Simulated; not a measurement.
Planning a GW calculation on SiC (honeycomb monolayer).

The cell holds 2 atoms: 1 Si and 1 C. Cell: a = 3.097 Å, b = 3.097 Å, c = 23.200 Å, α = 90.0°, β = 90.0°, γ = 120.0°. Vacuum lies along c.

```
Si C
1.0
     3.09658    0.00000    0.00000
    -1.54829    2.68172    0.00000
     0.00000    0.00000   23.20000
Si C
1 1
Direct
  0.33333 0.66667 0.50000
  0.66667 0.33333 0.50000
```

The structure was relaxed with PBE. The runs that relaxed it are not among those shown. PAW set soft_2, made with PBE.

Runs so far (start PBE, default PAW files, 9×9×1 mesh). Times are wall times on 1 × NVIDIA H100 80GB HBM3 (shared by 3 runs) with 3 threads of AMD EPYC 7R13 (Zen 3), shared host, good to a factor of about two.

```tsv
bands summed	cutoff (eV)	gap on the mesh (eV)	time
86	33	3.818	13 s
238	66	3.916	9.9 s
508	110	4.033	23 s
```

**Question.** What should the next rung give, with 931 bands and screening to 165 eV, and where is the limit?

The error falls about as one over the bands when the cutoff rises with them. A line through the two highest rungs given predicts 4.080 eV; the run gave 4.106 eV, a miss of 0.026 eV, so the law fails here: the steps don't follow it yet. The two highest rungs put the limit near 4.194 eV, the pair below near 4.136 eV; neither can be trusted until a further rung is run.

Gaps are over the mesh's points; an edge off the mesh would be missed. Limits: not at the basis limit; coarse mesh for a sheet.

[Paths, hosts, dates, memory and timing lines, banners, echoed tables and standing remarks are left out of the program output.]

[Logs are printed without paths, hosts, clocks, repeated set-up lines and the standing remarks that a program may print on its own settings, such as how far it seeks lower states.]

[Runs of the session that timed out or met a known fault of the program may be left out.]

[Cells called generated may have been cut or substituted from an entry of the Crystallography Open Database or the Materials Project.]

[Hosts, paths, dates, database ids (printed as entryN), source tags and the programs' standing remarks are cut or masked in the printed files.]
